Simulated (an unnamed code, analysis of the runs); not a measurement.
# linear Li chain: one bond drawn out, part 3 of 5

Wanted: the passage from contact to tunnelling in a linear Li chain.

unnamed code; DFT PBE, plane waves, PAW; relaxation of a chain's period (the session's first sound run).

So far, conductance of the junction (G₀): step 4 (the open system, stretch of the bond -0.2 Å, k-mesh 1×1×4) 0.997.

### 5. The open system, stretch of the bond 0.3 Å, k-mesh 1×1×4

Level of this step: DFT PBE, plane waves, PAW; transmission of a junction in a chain (unnamed code).

The bond is now opened by 0.3 Å, the other bonds kept.

The cell differs from the one that the last finished run ended in (c 38.948 → 39.448 Å).

input.yaml reads:

```yaml
crystal:
  lattice:
    - [7.5, 0.0, 0.0]
    - [0.0, 7.5, 0.0]
    - [0.0, 0.0, 39.4483893765]
  atoms:
    - { symbol: Li, position: [0.5, 0.5, 0.0] }
    - { symbol: Li, position: [0.5, 0.5, 0.076338087] }
    - { symbol: Li, position: [0.5, 0.5, 0.152676173] }
    - { symbol: Li, position: [0.5, 0.5, 0.22901426] }
    - { symbol: Li, position: [0.5, 0.5, 0.305352347] }
    - { symbol: Li, position: [0.5, 0.5, 0.381690433] }
    - { symbol: Li, position: [0.5, 0.5, 0.465633393] }
    - { symbol: Li, position: [0.5, 0.5, 0.54197148] }
    - { symbol: Li, position: [0.5, 0.5, 0.618309567] }
    - { symbol: Li, position: [0.5, 0.5, 0.694647653] }
    - { symbol: Li, position: [0.5, 0.5, 0.77098574] }
    - { symbol: Li, position: [0.5, 0.5, 0.847323827] }
    - { symbol: Li, position: [0.5, 0.5, 0.923661913] }
kpoints:
  mp_grid: { grid: [1, 1, 4] }
scf:
  occupations: { method: fermi_dirac, width: 0.05 }
hamiltonian:
  xc: pbe
output:
  transmission:
    e_range: [-2, 2]
    de: 0.035
    kmesh: [1, 1]
    reduced_basis: true
    leads: [[12, 0]]
  dos: { projected: true, e_range: [-4, 3] }
  write_potential: true
  write_density: true
  volumetric_format: npy
```

Launch:

```sh
$ dft run input.yaml --threads 4 --pin off --max-ram 8192MiB --backend cpu --events-out ev --progress --plain --runs-dir out
```

Numbers of over 12 decimals in the logs are rounded to 6 here.

What it wrote:

```text
[...]
Crystal: 13 atoms, lattice volume = 2218.972 Å³
Basis set: ecut = 420 eV, 43395 PW (Γ)
Bands: 33, of which v1, the nominal top of the filled ones, is band 20 counted from 1 (19 counted from 0)
Symmetry: 16 space group operations
[...]
k-points: 3 of 4
[...]
SCF iter   1: F=—  HF=-2648.435181 eV  |F-HF|=—  |Δ(HF+E_count)|=         —  Δρ=7.19e-4  dr2=9.12e-2  ethr=1.77e-3  ⟨swp⟩=8.3  Hψ=510  notcnv=0  defer=1
[...]
SCF iter   7: F=-2648.425353 eV  HF=-2648.425353 eV  |F-HF|=1.76e-8  |Δ(HF+E_count)|=   1.29e-6  Δρ=6.03e-7  dr2=2.30e-8  ethr=2.56e-10  ⟨swp⟩=68.0  Hψ=976  notcnv=0
SCF 1 converged in 7 iterations: F = -2648.425353 eV  dr2 = 2.30e-8
[...]
transmission: 49 of 294 steps passed
transmission: 98 of 294 steps passed
[...]
transmission: 294 of 294 steps passed
[...]
SCF converged after 7 iterations
Free energy (F): -2648.425353 eV
[...]
Internal energy: -2648.350268 eV  (E = F + TS)
E sigma→0 (E₀):  -2648.387811 eV
Entropy (-TS):   -0.075085 eV (-5.776 meV/atom)
Fermi energy:    -2.793259 eV
[...]
--- Band table (eV) ---
  k-point 0: bands = [... 16 lower, -3.2637, -3.2468, -2.9094, -2.8959, -2.4449, -2.4283, -1.9145, -1.9077, ... 9 higher]
  k-point 1: bands = [... 16 lower, -3.3227, -3.1791, -3.0024, -2.7955, -2.5618, -2.3073, -2.0424, -1.7847, ... 9 higher]
  k-point 2: bands = [... 16 lower, -3.3733, -3.1028, -3.0868, -2.6891, -2.6743, -2.1819, -2.1687, -1.6685, ... 9 higher]
--- Transmission ---
  basis      : 497 plane waves across, 49 finite elements along
  points     : 1, standing for a mesh of 1 x 1
[...]
filled         : 2.4 meV over the level at which it is neutral
    channels       : 1.000000e0 a spin
[...]
junction   : crystal 0 to crystal 0, -1.51 to 34.93 Å
    transmission   : 9.907631e-1 a spin
[...]
conductance    : 1.3645e14 S/m² at 300 K (1.3645e14 on every other energy)
[...]
resistance     : 6.8798e-5 Ω µm² beyond half of each lead's own
```

It took 13 s on 4 threads of AMD EPYC 9R14 (Zen 4), shared host; peak memory 2.1 GiB; 46 s of CPU time.

This step gave:

| Item | Value |
| --- | --- |
| energy at zero smearing | -2648.3878 eV |
| transmission at the energy nearest the Fermi level, one spin | 0.9908 |
| step of the lead's Hamiltonian | 1.2 meV |
| conductance of the junction | 0.9906 G₀ |

The transmission, one spin by energy, zero at the Fermi level:

```
energy (eV)  transmission, one spin
      -2.00                       0
      -1.90                       0
      -1.79                       0
      -1.69                       0
      -1.58                       0
      -1.48                       0
      -1.37                       0
      -1.23                       0
      -1.12                       0
      -1.02                       0
      -0.92                       0
      -0.81                       0
      -0.70                   0.847
      -0.60                   0.938
      -0.49                   0.963
      -0.39                   0.973
      -0.28                   0.981
      -0.18                   0.987
      -0.07                   0.990
      -0.01                   0.991
       0.07                   0.991
       0.17                   0.990
       0.28                   0.989
       0.38                   0.990
       0.48                   0.991
       0.59                   0.993
       0.69                   0.995
       0.80                   0.997
       0.91                   0.999
       1.01                   1.000
       1.08                   1.000
       1.11                   1.000
       1.22                   0.997
       1.36                   0.946
       1.47                       0
       1.57                       0
       1.68                       0
       1.78                   0.286
       1.89                    1.77
       1.99                    1.87
```

Projected DOS an atom over height of the atomic layer and energy from the Fermi level. Layers: Li Li Li Li Li Li Li Li Li Li Li Li Li (hydrogen named only where alone); broadened by a Gaussian of 0.15 eV, since few k-points sample the long cell.

Ten even steps from '_' (0.00 states/eV) to '@' (1.52 states/eV), each cell a mean:
```
__________________________
......................::..
::::::::::::::::::::::::::
----::--------::----::--::
--------------------------
==--==--====--==--====--==
====++==++++==++==========
********####**************
@@@@@@@@%%%%@@@@@@@@@@@@@@
========----==============
__________________________
__________________________
__________________________
__________________________
__________________________
__________________________
__________________________
__________________________
__________________________
__________________________
__________________________
__________________________
```
Columns: height of the atomic layer (Å) from 3.01 to 39.4; rows upwards: energy from the Fermi level (eV) from -3.98 to 1.47.

The conductance is 0.991 G₀, with 1 channel a spin open in the lead. The conductance is 0.99 times that of the last run that gave one. The lead's Hamiltonian steps by 1.2 meV, which the program lets pass, though it counts in the error estimate.

### 6. Conductance and thermopower from T(E)

This step: Landauer integrals over the computed T(E), interpolated linearly between its energies (analysis of the runs above).

Conductance and thermopower are moments of T(E) over the thermal window; sliding the window along E stands for a gate that leaves T(E) rigid.

Numbers from this step:

* conductance at 300 K, interpolated from T(E): 0.9906 G₀
* thermopower at 300 K: -0.01818 μV/K
* Lorenz number over L0: 0.9989

T(E) held rigid; rough near sharp steps of T(E). Conductance at 300 K against shift of the leads' level:

```
shift of the leads' level (eV)  conductance at 300 K (G₀)
                         -0.90                    0.00311
                         -0.80                      0.123
                         -0.65                      0.882
                         -0.55                      0.949
                         -0.45                      0.967
                         -0.30                      0.980
                         -0.20                      0.986
                         -0.10                      0.989
                          0.05                      0.991
                          0.15                      0.990
                          0.25                      0.989
                          0.40                      0.990
                          0.50                      0.992
                          0.60                      0.993
                          0.75                      0.996
                          0.85                      0.998
                          0.95                      0.999
                          1.10                      1.000
                          1.20                      0.996
                          1.30                      0.934
                          1.45                     0.0581
                          1.65                    0.00836
```

T(E) held rigid; rough near sharp steps of T(E). Thermopower at 300 K against shift of the leads' level:

```
shift of the leads' level (eV)  thermopower at 300 K (μV/K)
                         -0.90                         -556
                         -0.85                         -392
                         -0.75                         -112
                         -0.70                        -42.4
                         -0.65                        -14.5
                         -0.55                        -2.50
                         -0.50                        -1.36
                         -0.45                       -0.872
                         -0.35                       -0.605
                         -0.30                       -0.548
                         -0.25                       -0.470
                         -0.15                       -0.264
                         -0.10                       -0.165
                         -0.05                      -0.0812
                          0.05                       0.0236
                          0.10                       0.0452
                          0.15                       0.0482
                          0.25                       0.0119
                          0.30                      -0.0187
                          0.35                      -0.0515
                          0.40                      -0.0823
                          0.50                       -0.127
                          0.55                       -0.138
                          0.60                       -0.142
                          0.70                       -0.133
                          0.75                       -0.124
                          0.80                       -0.114
                          0.90                      -0.0911
                          0.95                      -0.0759
                          1.00                      -0.0530
                          1.10                       0.0721
                          1.15                        0.314
                          1.20                         1.18
                          1.30                         19.5
                          1.35                         67.6
                          1.40                          172
                          1.50                          481
                          1.65                         -510
```

The two levels move by half the bias each and T(E) is held rigid. The current from the zero-bias T(E) by bias:

```
bias (V)  current from the zero-bias T(E) (μA)
   0.000                                     0
   0.100                                  7.67
   0.200                                  15.3
   0.300                                  23.0
   0.400                                  30.7
   0.500                                  38.3
   0.600                                  46.0
   0.700                                  53.6
   0.800                                  61.2
   0.900                                  68.8
   1.000                                  76.3
   1.100                                  83.9
   1.200                                  91.4
   1.300                                  98.8
   1.400                                   106
   1.500                                   112
   1.600                                   117
   1.700                                   121
   1.800                                   125
   1.900                                   129
   2.000                                   133
```

By hand, Mott's formula: S = −(π²k²T/3e) d ln T/dE, and π²k²T/3e = 7.33 μV/K × eV at 300 K. The computed T is 0.990 at -0.075 eV and 0.991 at +0.065 eV, so d ln T/dE ≈ 0.00227 per eV and S ≈ -0.0167 μV/K, against -0.0182 from the integrals.

The thermopower is -0.0182 μV/K. The Lorenz ratio is 1.00, where the Wiedemann-Franz law gives 1. Moving the level by up to 0.1 eV either way gives -0.16 to 0.045 μV/K.

### 7. Transmission between the leads, stretch of the bond 0.7 Å, k-mesh 1×1×4

This step: DFT PBE, plane waves, PAW; transmission of a junction in a chain (unnamed code).

The bond is now opened by 0.7 Å, the other bonds kept.

The cell differs from the one that the last finished run ended in (c 39.448 → 39.848 Å).

input.yaml, the sections that differ from step 5:

```yaml
crystal:
  lattice:
    - [7.5, 0.0, 0.0]
    - [0.0, 7.5, 0.0]
    - [0.0, 0.0, 39.8483893765]
  atoms:
    - { symbol: Li, position: [0.5, 0.5, 0.0] }
    - { symbol: Li, position: [0.5, 0.5, 0.075571801] }
    - { symbol: Li, position: [0.5, 0.5, 0.151143603] }
    - { symbol: Li, position: [0.5, 0.5, 0.226715404] }
    - { symbol: Li, position: [0.5, 0.5, 0.302287206] }
    - { symbol: Li, position: [0.5, 0.5, 0.377859007] }
    - { symbol: Li, position: [0.5, 0.5, 0.47099739] }
    - { symbol: Li, position: [0.5, 0.5, 0.546569192] }
    - { symbol: Li, position: [0.5, 0.5, 0.622140993] }
    - { symbol: Li, position: [0.5, 0.5, 0.697712794] }
    - { symbol: Li, position: [0.5, 0.5, 0.773284596] }
    - { symbol: Li, position: [0.5, 0.5, 0.848856397] }
    - { symbol: Li, position: [0.5, 0.5, 0.924428199] }
# kpoints, scf, hamiltonian, output: as in step 5
```

What it wrote:

```text
[...]
Crystal: 13 atoms, lattice volume = 2241.472 Å³
Basis set: ecut = 420 eV, 43869 PW (Γ)
Bands: 33, of which v1, the nominal top of the filled ones, is band 20 counted from 1 (19 counted from 0)
Symmetry: 16 space group operations
[...]
k-points: 3 of 4
[...]
basis      : 497 plane waves across, 50 finite elements along
  points     : 1, standing for a mesh of 1 x 1
[...]
filled         : 3.0 meV over the level at which it is neutral
    channels       : 1.000000e0 a spin
[...]
junction   : crystal 0 to crystal 0, -1.51 to 35.33 Å
    transmission   : 9.453128e-1 a spin
[...]
conductance    : 1.3009e14 S/m² at 300 K (1.3008e14 on every other energy)
[...]
resistance     : 4.2755e-4 Ω µm² beyond half of each lead's own
[key lines of the parts left out:]
SCF converged after 7 iterations
Free energy (F): -2648.362185 eV
Fermi energy:    -2.791619 eV
```

Wall time 15 s (4 threads); peak memory 2.1 GiB.

The conductance is 0.944 G₀, with 1 channel a spin open in the lead. The conductance is 0.95 times that of the last run that gave one. The lead's Hamiltonian steps by 2.4 meV, which the program lets pass, though it counts in the error estimate.

### 8. The open system, stretch of the bond 1.2 Å, k-mesh 1×1×3

The bond is now opened by 1.2 Å, the other bonds kept.

The cell differs from the one that the last finished run ended in (c 39.848 → 40.348 Å).

input.yaml, the sections that differ from step 7:

```yaml
crystal:
  lattice:
    - [7.5, 0.0, 0.0]
    - [0.0, 7.5, 0.0]
    - [0.0, 0.0, 40.3483893765]
  atoms:
    - { symbol: Li, position: [0.5, 0.5, 0.0] }
    - { symbol: Li, position: [0.5, 0.5, 0.07463531] }
    - { symbol: Li, position: [0.5, 0.5, 0.149270621] }
    - { symbol: Li, position: [0.5, 0.5, 0.223905931] }
    - { symbol: Li, position: [0.5, 0.5, 0.298541242] }
    - { symbol: Li, position: [0.5, 0.5, 0.373176552] }
    - { symbol: Li, position: [0.5, 0.5, 0.477552827] }
    - { symbol: Li, position: [0.5, 0.5, 0.552188137] }
    - { symbol: Li, position: [0.5, 0.5, 0.626823448] }
    - { symbol: Li, position: [0.5, 0.5, 0.701458758] }
    - { symbol: Li, position: [0.5, 0.5, 0.776094069] }
    - { symbol: Li, position: [0.5, 0.5, 0.850729379] }
    - { symbol: Li, position: [0.5, 0.5, 0.92536469] }
kpoints:
  mp_grid: { grid: [1, 1, 3] }
# scf, hamiltonian, output: as in step 7
```

What it wrote:

```text
[...]
Crystal: 13 atoms, lattice volume = 2269.597 Å³
Basis set: ecut = 420 eV, 44343 PW (Γ)
Bands: 33, of which v1, the nominal top of the filled ones, is band 20 counted from 1 (19 counted from 0)
Symmetry: 16 space group operations
[...]
k-points: 2 of 3
[...]
basis      : 497 plane waves across, 50 finite elements along
  points     : 1, standing for a mesh of 1 x 1
[...]
filled         : 3.9 meV over the level at which it is neutral
    channels       : 1.000000e0 a spin
[...]
junction   : crystal 0 to crystal 0, -1.51 to 35.83 Å
    transmission   : 8.313069e-1 a spin
[...]
conductance    : 1.1415e14 S/m² at 300 K (1.1413e14 on every other energy)
[...]
resistance     : 1.5007e-3 Ω µm² beyond half of each lead's own
[key lines of the parts left out:]
SCF converged after 8 iterations
Free energy (F): -2648.273168 eV
Fermi energy:    -2.786284 eV
```

Elapsed: 15 s, on 4 threads; peak memory 1.7 GiB.

The conductance is 0.829 G₀, with 1 channel a spin open in the lead. The conductance is 0.88 times that of the last run that gave one. The lead's Hamiltonian steps by 3.2 meV, which the program lets pass, though it counts in the error estimate.

### 9. Transmission between the leads, stretch of the bond 1.8 Å, k-mesh 1×1×3

The bond is now opened by 1.8 Å, the other bonds kept.

The cell differs from the one that the last finished run ended in (c 40.348 → 40.948 Å).

input.yaml reads:

```yaml
crystal:
  lattice:
    - [7.5, 0.0, 0.0]
    - [0.0, 7.5, 0.0]
    - [0.0, 0.0, 40.9483893765]
  atoms:
    - { symbol: Li, position: [0.5, 0.5, 0.0] }
    - { symbol: Li, position: [0.5, 0.5, 0.07354171] }
    - { symbol: Li, position: [0.5, 0.5, 0.14708342] }
    - { symbol: Li, position: [0.5, 0.5, 0.220625129] }
    - { symbol: Li, position: [0.5, 0.5, 0.294166839] }
    - { symbol: Li, position: [0.5, 0.5, 0.367708549] }
    - { symbol: Li, position: [0.5, 0.5, 0.485208032] }
    - { symbol: Li, position: [0.5, 0.5, 0.558749741] }
    - { symbol: Li, position: [0.5, 0.5, 0.632291451] }
    - { symbol: Li, position: [0.5, 0.5, 0.705833161] }
    - { symbol: Li, position: [0.5, 0.5, 0.779374871] }
    - { symbol: Li, position: [0.5, 0.5, 0.85291658] }
    - { symbol: Li, position: [0.5, 0.5, 0.92645829] }
kpoints:
  mp_grid: { grid: [1, 1, 3] }
scf:
  occupations: { method: fermi_dirac, width: 0.05 }
hamiltonian:
  xc: pbe
output:
  transmission:
    e_range: [-2, 2]
    de: 0.035
    kmesh: [1, 1]
    reduced_basis: true
    leads: [[12, 0]]
  dos: { projected: true, e_range: [-4, 3] }
  write_potential: true
  write_density: true
  volumetric_format: npy
  elf: true
```

What it wrote:

```text
[...]
Crystal: 13 atoms, lattice volume = 2303.347 Å³
Basis set: ecut = 420 eV, 45033 PW (Γ)
Bands: 33, of which v1, the nominal top of the filled ones, is band 20 counted from 1 (19 counted from 0)
Symmetry: 16 space group operations
[...]
k-points: 2 of 3
[...]
basis      : 497 plane waves across, 51 finite elements along
  points     : 1, standing for a mesh of 1 x 1
[...]
filled         : 4.1 meV over the level at which it is neutral
    channels       : 1.000000e0 a spin
[...]
junction   : crystal 0 to crystal 0, -1.51 to 36.43 Å
    transmission   : 6.262911e-1 a spin
[...]
conductance    : 8.5653e13 S/m² at 300 K (8.5612e13 on every other energy)
[...]
resistance     : 4.4152e-3 Ω µm² beyond half of each lead's own
[key lines of the parts left out:]
SCF converged after 8 iterations
Free energy (F): -2648.187565 eV
Fermi energy:    -2.778300 eV
```

It took 15 s on 4 threads; peak memory 1.8 GiB; 52 s of CPU time.

The transmission, one spin by energy, zero at the Fermi level:

```
energy (eV)  transmission, one spin
     -2.000                       0
     -1.790                       0
     -1.615                       0
     -1.405                       0
     -1.195                       0
     -0.985                       0
     -0.810                       0
     -0.600                   0.215
     -0.390                   0.372
     -0.215                   0.519
     -0.005                   0.626
      0.205                   0.581
      0.415                   0.592
      0.590                   0.666
      0.800                   0.784
      1.010                   0.912
      1.185                   0.998
      1.395                       0
      1.605                       0
      1.815                   0.189
```

The conductance is 0.622 G₀, with 1 channel a spin open in the lead. The conductance is 0.75 times that of the last run that gave one. The lead's Hamiltonian steps by 4.6 meV, which the program lets pass, though it counts in the error estimate.

(Continued in part 4 of 5.)

[Logs are printed without paths, hosts, clocks, repeated set-up lines and the standing remarks that a program may print on its own settings, such as how far it seeks lower states.]

[Hosts, paths, dates, database ids (printed as entryN), source tags and the programs' standing remarks are cut or masked in the printed files.]
